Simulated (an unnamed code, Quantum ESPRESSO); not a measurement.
# Fe(100), 5 layers against a metal electrode, part 2 of 9

How does the Fermi level of Fe(100), 5 layers move as charge is added against a counter-electrode?

Quantum ESPRESSO 7.5; plane-wave DFT, PBE, GBRV ultrasoft pseudopotentials; geometry by the unnamed code with PAW datasets.

So far. Step 2 (Geometry from the unnamed code): The relaxation lowers the energy by 4 meV an atom. Held were the atoms numbered 1, 2 and 3; the forces quoted are those on the free ones.

**3. SCF with pw.x: charge -0.0247 e**

ESM with bc3 puts vacuum below and a metal electrode at the cell's upper end, z = c/2, which holds the counter charge and sets the zero of potential. tot_charge counts missing electrons, so a negative value adds electrons. The energies and forces that the log prints for charged cells are not used here.

Level of this step: plane-wave DFT, PBE, GBRV ultrasoft pseudopotentials (Quantum ESPRESSO 7.5).

Input file q0.in:

```
&control
  prefix = 'q0'
  outdir = './out'
  pseudo_dir = './pseudo'
  calculation = 'scf'
  tprnfor = .true.
/
&system
  ibrav = 0
  nat = 5
  ntyp = 1
  ecutwfc = 40
  ecutrho = 200
  occupations = 'smearing'
  smearing = 'mv'
  degauss = 0.02
  assume_isolated = 'esm'
  esm_bc = 'bc3'
  tot_charge = -0.0247
  nspin = 2
  starting_magnetization(1) = 0.42
/
&electrons
  conv_thr = 1e-08
  mixing_beta = 0.4
  electron_maxstep = 120
  mixing_mode = 'local-TF'
/
ATOMIC_SPECIES
  Fe  55.8450  fe_pbe_v1.5.uspp.F.UPF
CELL_PARAMETERS angstrom
  2.87000000000000 0.00000000000000 0.00000000000000
  0.00000000000000 2.87000000000000 0.00000000000000
  0.00000000000000 0.00000000000000 20.74000000000000
ATOMIC_POSITIONS crystal
  Fe  0.000000000000 0.000000000000 -0.015867203850
  Fe  0.500000000000 0.500000000000 0.053322767150
  Fe  0.000000000000 0.000000000000 0.122512738250
  Fe  0.500000000000 0.500000000000 0.191857729732
  Fe  -0.000000000000 0.000000000000 0.256947242423
K_POINTS automatic
  8 8 1 0 0 0
```

On the command line:

```bash
> OMP_NUM_THREADS=1 mpirun -n 4 pw.x -nk 4 -in q0.in > q0.out
```

The log of the run:

```text
Program PWSCF v.7.5 starts
[citation notice left out]

     Parallel version (MPI & OpenMP), running on       4 processor cores
     Number of MPI processes:                 4
     Threads/MPI process:                     1

     MPI processes distributed on     1 nodes
[...]
Current dimensions of program PWSCF are:
     Max number of different atomic species (ntypx) = 10
     Max number of k-points (npk) =  40000
     Max angular momentum in pseudopotentials (lmaxx) =  4
     Message from routine setup:
     using ibrav=0 with symmetry is DISCOURAGED, use correct ibrav instead

     K-points division:     npool     =       4
     Subspace diagonalization in iterative solution of the eigenvalue problem:
     a serial algorithm will be used

     G-vector sticks info
     --------------------
     sticks:   dense  smooth     PW     G-vecs:    dense   smooth      PW
     Sum         481     373    121                55129    39449    7129

     Using Slab Decomposition

     bravais-lattice index     =            0
     lattice parameter (alat)  =       5.4235  a.u.
     unit-cell volume          =    1152.8403 (a.u.)^3
     number of atoms/cell      =            5
     number of atomic types    =            1
     number of electrons       =        80.02
     number of Kohn-Sham states=           48
     kinetic-energy cutoff     =      40.0000  Ry
     charge density cutoff     =     200.0000  Ry
     scf convergence threshold =      1.0E-08
     mixing beta               =       0.4000
     number of iterations used =            8  local-TF  mixing
     Exchange-correlation=  SLA  PW   PBX  PBC
                           (   1   4   3   4   0   0   0)

     Effective Screening Medium Method
     =================================
     Boundary Conditions: Vacuum-Slab-Metal
     total charge in unit cell        =  -0.0247
     grid points for fit at edges     =        4

     celldm(1)=   5.423514  celldm(2)=   0.000000  celldm(3)=   0.000000
     celldm(4)=   0.000000  celldm(5)=   0.000000  celldm(6)=   0.000000

     crystal axes: (cart. coord. in units of alat)
               a(1) = (   1.000000   0.000000   0.000000 )
               a(2) = (   0.000000   1.000000   0.000000 )
               a(3) = (   0.000000   0.000000   7.226481 )

     reciprocal axes: (cart. coord. in units 2 pi/alat)
               b(1) = (  1.000000  0.000000  0.000000 )
               b(2) = (  0.000000  1.000000  0.000000 )
               b(3) = (  0.000000  0.000000  0.138380 )

     PseudoPot. # 1 for Fe read from file:
     ./pseudo/fe_pbe_v1.5.uspp.F.UPF
     Pseudo is Ultrasoft + core correction, Zval = 16.0
     Generated by new atomic code, or converted to UPF format
     Using radial grid of  861 points,  6 beta functions with:
                l(1) =   0
                l(2) =   0
                l(3) =   1
                l(4) =   1
                l(5) =   2
                l(6) =   2
     Q(r) pseudized with  8 coefficients,  rinner =    1.000   1.000   1.000
                                                       1.000   1.000

     atomic species   valence    mass     pseudopotential
     Fe               16.00    55.84500     Fe( 1.00)

     Starting magnetic structure
     atomic species   magnetization
     Fe              0.420

      8 Sym. Ops. (no inversion) found

   Cartesian axes

     site n.     atom                  positions (alat units)
         1        Fe     tau(   1) = (   0.0000000   0.0000000  -0.1146640  )
         2        Fe     tau(   2) = (   0.5000000   0.5000000   0.3853360  )
         3        Fe     tau(   3) = (   0.0000000   0.0000000   0.8853360  )
         4        Fe     tau(   4) = (   0.5000000   0.5000000   1.3864562  )
         5        Fe     tau(   5) = (   0.0000000   0.0000000   1.8568243  )

     number of k points=    15  Marzari-Vanderbilt smearing, width (Ry)=  0.0200
                       cart. coord. in units 2pi/alat
        k(    1) = (   0.0000000   0.0000000   0.0000000), wk =   0.0156250
        k(    2) = (   0.0000000   0.1250000   0.0000000), wk =   0.0625000
        k(    3) = (   0.0000000   0.2500000   0.0000000), wk =   0.0625000
        k(    4) = (   0.0000000   0.3750000   0.0000000), wk =   0.0625000
        k(    5) = (   0.0000000  -0.5000000   0.0000000), wk =   0.0312500
        k(    6) = (   0.1250000   0.1250000   0.0000000), wk =   0.0625000
        k(    7) = (   0.1250000   0.2500000   0.0000000), wk =   0.1250000
        k(    8) = (   0.1250000   0.3750000   0.0000000), wk =   0.1250000
        k(    9) = (   0.1250000  -0.5000000   0.0000000), wk =   0.0625000
        k(   10) = (   0.2500000   0.2500000   0.0000000), wk =   0.0625000
[...]
k(   15) = (  -0.5000000  -0.5000000   0.0000000), wk =   0.0156250

     Dense  grid:    55129 G-vectors     FFT dimensions: (  25,  25, 180)

     Smooth grid:    39449 G-vectors     FFT dimensions: (  24,  24, 160)

     Check: negative core charge=   -0.000033
     Generating pointlists ...
     new r_m :   0.3503 (alat units)  1.9000 (a.u.) for type    1

     Initial potential from superposition of free atoms

     starting charge      75.0000, renormalised to      80.0247

     negative rho (up, down):  3.303E-04 1.349E-04
     Starting wfcs are   65 randomized atomic wfcs

     Self-consistent Calculation

     iteration #  1     ecut=    40.00 Ry     beta= 0.40
     Davidson diagonalization with overlap
     ethr =  1.00E-02,  avg # of iterations =  5.1

     negative rho (up, down):  1.601E-02 1.298E-02

     total energy              =   -1250.38267226 Ry
     estimated scf accuracy    <      16.07730829 Ry

     total magnetization       =    15.54 Bohr mag/cell
     absolute magnetization    =    16.03 Bohr mag/cell

     iteration #  2     ecut=    40.00 Ry     beta= 0.40
[...]
negative rho (up, down):  2.574E-02 2.677E-02

[...]
total energy              =   -1249.74721789 Ry
     estimated scf accuracy    <       4.64794195 Ry

     total magnetization       =    15.07 Bohr mag/cell
     absolute magnetization    =    15.49 Bohr mag/cell

     iteration #  3     ecut=    40.00 Ry     beta= 0.40
[...]
iteration # 32     ecut=    40.00 Ry     beta= 0.40
[...]
c_bands:  2 eigenvalues not converged
[...]
negative rho (up, down):  3.123E-04 6.271E-04

[...]
total energy              =   -1251.55940806 Ry
     estimated scf accuracy    <       0.00000031 Ry

     total magnetization       =    13.59 Bohr mag/cell
     absolute magnetization    =    14.21 Bohr mag/cell

     iteration # 33     ecut=    40.00 Ry     beta= 0.40
[...]
c_bands:  1 eigenvalues not converged
[...]
negative rho (up, down):  3.091E-04 6.242E-04

[...]
total energy              =   -1251.55942274 Ry
     estimated scf accuracy    <       0.00000026 Ry

     total magnetization       =    13.59 Bohr mag/cell
     absolute magnetization    =    14.21 Bohr mag/cell

     iteration # 34     ecut=    40.00 Ry     beta= 0.40
[...]
negative rho (up, down):  3.058E-04 6.215E-04

[...]
total energy              =   -1251.55944608 Ry
     estimated scf accuracy    <       0.00000013 Ry

     total magnetization       =    13.59 Bohr mag/cell
     absolute magnetization    =    14.21 Bohr mag/cell

     iteration # 35     ecut=    40.00 Ry     beta= 0.40
[...]
c_bands:  1 eigenvalues not converged
[...]
negative rho (up, down):  3.109E-04 6.268E-04

[...]
total energy              =   -1251.55945713 Ry
     estimated scf accuracy    <       0.00000020 Ry

     total magnetization       =    13.59 Bohr mag/cell
     absolute magnetization    =    14.21 Bohr mag/cell

     iteration # 36     ecut=    40.00 Ry     beta= 0.40
[...]
negative rho (up, down):  3.109E-04 6.269E-04

[...]
total energy              =   -1251.55947249 Ry
     estimated scf accuracy    <       0.00000004 Ry

     total magnetization       =    13.59 Bohr mag/cell
     absolute magnetization    =    14.21 Bohr mag/cell

     iteration # 37     ecut=    40.00 Ry     beta= 0.40
[...]
c_bands:  2 eigenvalues not converged
[...]
negative rho (up, down):  3.075E-04 6.237E-04

[...]
total energy              =   -1251.55948255 Ry
     estimated scf accuracy    <       0.00000001 Ry

     total magnetization       =    13.59 Bohr mag/cell
     absolute magnetization    =    14.21 Bohr mag/cell

     iteration # 38     ecut=    40.00 Ry     beta= 0.40
[...]
c_bands:  2 eigenvalues not converged
[...]
negative rho (up, down):  3.065E-04 6.229E-04

     Magnetic moment per site  (integrated on atomic sphere of radius R)
     atom   1 (R=0.350)  charge= 14.1629  magn=  2.9995
     atom   2 (R=0.350)  charge= 14.3216  magn=  2.4761
     atom   3 (R=0.350)  charge= 14.3104  magn=  2.6194
     atom   4 (R=0.350)  charge= 14.3518  magn=  2.4207
     atom   5 (R=0.350)  charge= 14.1936  magn=  2.9645

[...]
End of self-consistent calculation

 ------ SPIN UP ------------

          k = 0.0000 0.0000 0.0000 (  4959 PWs)   bands (ev):

   -91.0548 -90.9914 -90.4546 -90.2784 -90.2146 -57.2183 -57.1787 -57.0093
   -57.0093 -56.9408 -56.9408 -56.5291 -56.4901 -56.4901 -56.2958 -56.2958
   -56.2746 -56.2287 -56.2287 -56.1894 -10.1074  -8.6356  -6.9175  -6.8280
    -6.7591  -6.4236  -6.3270  -5.4353  -4.7970  -4.7970  -4.7563  -4.7563
    -4.6383  -4.4544  -4.4544  -4.3906  -4.3657  -4.2522  -4.1529  -3.8223
    -3.6161  -3.6161  -3.6142  -3.1415  -3.0243  -2.7342  -2.7342  -2.5160

          k = 0.0000 0.1250 0.0000 (  4965 PWs)   bands (ev):

   -91.0540 -90.9905 -90.4528 -90.2785 -90.2148 -57.2184 -57.1792 -57.0177
   -57.0079 -56.9493 -56.9387 -56.5325 -56.5015 -56.4847 -56.3010 -56.2975
   -56.2733 -56.2330 -56.2307 -56.1870  -9.8045  -8.3748  -6.7771  -6.7226
    -6.6201  -6.3915  -6.1755  -5.4161  -4.9662  -4.8954  -4.8682  -4.8566
    -4.7607  -4.7128  -4.5996  -4.1476  -4.1349  -4.1073  -4.0699  -3.8703
    -3.6516  -3.5705  -3.3032  -3.1770  -3.1744  -2.9553  -2.5908  -2.5362

          k = 0.0000 0.2500 0.0000 (  4941 PWs)   bands (ev):

   -91.0522 -90.9884 -90.4484 -90.2790 -90.2152 -57.2186 -57.1806 -57.0376
   -57.0043 -56.9695 -56.9337 -56.5428 -56.5258 -56.4703 -56.3147 -56.3027
   -56.2746 -56.2435 -56.2304 -56.1819  -8.9542  -7.7276  -6.6355  -6.5142
    -6.4250  -6.2501  -5.6719  -5.2590  -5.1919  -5.0616  -5.0355  -4.9808
    -4.8635  -4.8161  -4.6582  -4.2610  -4.0594  -3.9053  -3.8338  -3.6181
    -3.5895  -3.5138  -3.4027  -3.2082  -3.1398  -3.0770  -2.5216  -2.3936

          k = 0.0000 0.3750 0.0000 (  4915 PWs)   bands (ev):

   -91.0503 -90.9864 -90.4439 -90.2796 -90.2155 -57.2190 -57.1822 -57.0573
   -57.0007 -56.9894 -56.9287 -56.5555 -56.5470 -56.4533 -56.3342 -56.3106
   -56.2674 -56.2539 -56.2344 -56.1761  -7.7980  -7.2057  -6.6935  -6.4415
    -6.3576  -5.7822  -5.5232  -5.4004  -5.2012  -5.1094  -5.0949  -4.9604
    -4.8847  -4.3761  -4.2899  -4.2241  -4.0405  -4.0208  -3.7653  -3.5979
    -3.5413  -3.4087  -3.2494  -3.0039  -2.9787  -2.5384  -2.3864  -2.3344

          k = 0.0000-0.5000 0.0000 (  4938 PWs)   bands (ev):

   -91.0496 -90.9855 -90.4420 -90.2799 -90.2157 -57.2192 -57.1829 -57.0654
   -56.9993 -56.9975 -56.9266 -56.5612 -56.5552 -56.4451 -56.3436 -56.3153
   -56.2580 -56.2568 -56.2429 -56.1732  -7.1193  -6.9530  -6.8982  -6.4372
    -6.3400  -5.6171  -5.4882  -5.3711  -5.2475  -5.1623  -5.0377  -5.0223
    -4.8448  -4.4526  -4.3002  -4.0126  -3.9248  -3.8726  -3.8155  -3.5180
    -3.4832  -3.2528  -2.9083  -2.3828  -2.2812  -2.2477  -2.1670  -2.0488

          k = 0.1250 0.1250 0.0000 (  4953 PWs)   bands (ev):

   -91.0533 -90.9897 -90.4512 -90.2786 -90.2148 -57.2181 -57.1793 -57.0170
   -57.0157 -56.9489 -56.9461 -56.5345 -56.5009 -56.4922 -56.3057 -56.3014
   -56.2715 -56.2355 -56.2322 -56.1860  -9.5083  -8.1123  -6.6009  -6.5914
    -6.5059  -6.1912  -6.1899  -5.4813  -5.1605  -5.0789  -4.9103  -4.8612
    -4.8170  -4.7426  -4.6674  -4.4045  -4.0465  -3.9955  -3.8953  -3.8891
    -3.5171  -3.5024  -3.3543  -3.3066  -3.0415  -2.7380  -2.6984  -2.6750

[...]
the Fermi energy is    -2.1556 ev

!    total energy              =   -1251.55949362 Ry
     estimated scf accuracy    <          5.3E-09 Ry
     smearing contrib. (-TS)   =       0.00175948 Ry
     internal energy E=F+TS    =   -1251.56125310 Ry

     The total energy is F=E-TS. E is the sum of the following terms:
     one-electron contribution =  -69576.74339668 Ry
     hartree contribution      =   34776.31072753 Ry
     xc contribution           =    -146.04119979 Ry
     ewald contribution        =   33694.91261583 Ry

     total magnetization       =    13.59 Bohr mag/cell
     absolute magnetization    =    14.21 Bohr mag/cell

     convergence has been achieved in  38 iterations

     negative rho (up, down):  3.065E-04 6.229E-04

     Forces acting on atoms (cartesian axes, Ry/au):

     atom    1 type  1   force =     0.00000000    0.00000000    0.01689640
     atom    2 type  1   force =     0.00000000    0.00000000   -0.01810429
     atom    3 type  1   force =     0.00000000    0.00000000   -0.00356093
     atom    4 type  1   force =     0.00000000    0.00000000    0.00286148
     atom    5 type  1   force =     0.00000000    0.00000000    0.00103416

     Total force =     0.025203     Total SCF correction =     0.000528

[...]
=------------------------------------------------------------------------------=
   JOB DONE.
=------------------------------------------------------------------------------=
[...]
```

This step gave:

* Fermi energy: -2.156 eV
* magnetization: 13.59 μB
* absolute magnetization: 14.21 μB
* site moments: 2.999, 2.476, 2.619, 2.421, 2.965 μB
* vacuum line at the lower end of the cell, over the Fermi level: 3.867 eV
* slope of the potential above: -0.5380 eV/Å
* vacuum line at the upper end of the cell, over the Fermi level: 2.156 eV

The potential energy, planar mean oscillates, so the rows of the table below give means over windows of 1.44 Å about each position, cut where the curve ends. Its maxima inside the range that stand out by 2 % of the span (Å: eV): 0.3: -5.72, 1.8: -5.53, 3.2: -5.53, 4.6: -7.13, 7.5: 3.43. Its minima: -0.3: -16.9, 1.1: -16.8, 2.5: -16.8, 4.0: -16.9, 5.3: -17.0.

Electrostatic potential energy of an electron; zero at the Fermi level. Potential energy, planar mean against z; means over each step:

z (Å), potential energy, planar mean (eV) and a bar from the least value:
```
    -9.65        3.9 ##############################
    -8.21        3.9 ##############################
    -6.77        3.9 ##############################
    -5.33        3.9 ##############################
    -3.89        3.8 ##############################
    -2.45        3.5 #############################
    -1.01       -5.1 #############
     0.43      -11.3 ##
     1.87      -11.2 ##
     3.31      -11.2 ##
     4.75      -12.4 
     6.19       -2.6 ##################
     7.63        3.3 #############################
     9.07        2.8 ############################
```

The run needed 38 iterations to bring the estimated error under 1e-08 Ry. The cell keeps a moment of 13.6 μB.

Inside the slab this potential holds the local part of the pseudopotentials, which can be repulsive at the nuclei; only its value in the vacuum has a meaning of its own.

Gauss's law asks for a slope of 180.95 q/A = -0.543 eV/Å in the gap; the run gives -0.538.

[end of part 2 of 9]

[Logs are printed without paths, hosts, clocks, repeated set-up lines and the standing remarks that a program may print on its own settings, such as how far it seeks lower states.]

[Hosts, paths, dates, database ids (printed as entryN), source tags and the programs' standing remarks are cut or masked in the printed files.]

[Maps of the electrostatic potential energy from the unnamed code leave out the sawtooth potential of an applied field or a dipole correction, so their vacuum need not be flat; planar profiles and work functions include it.]
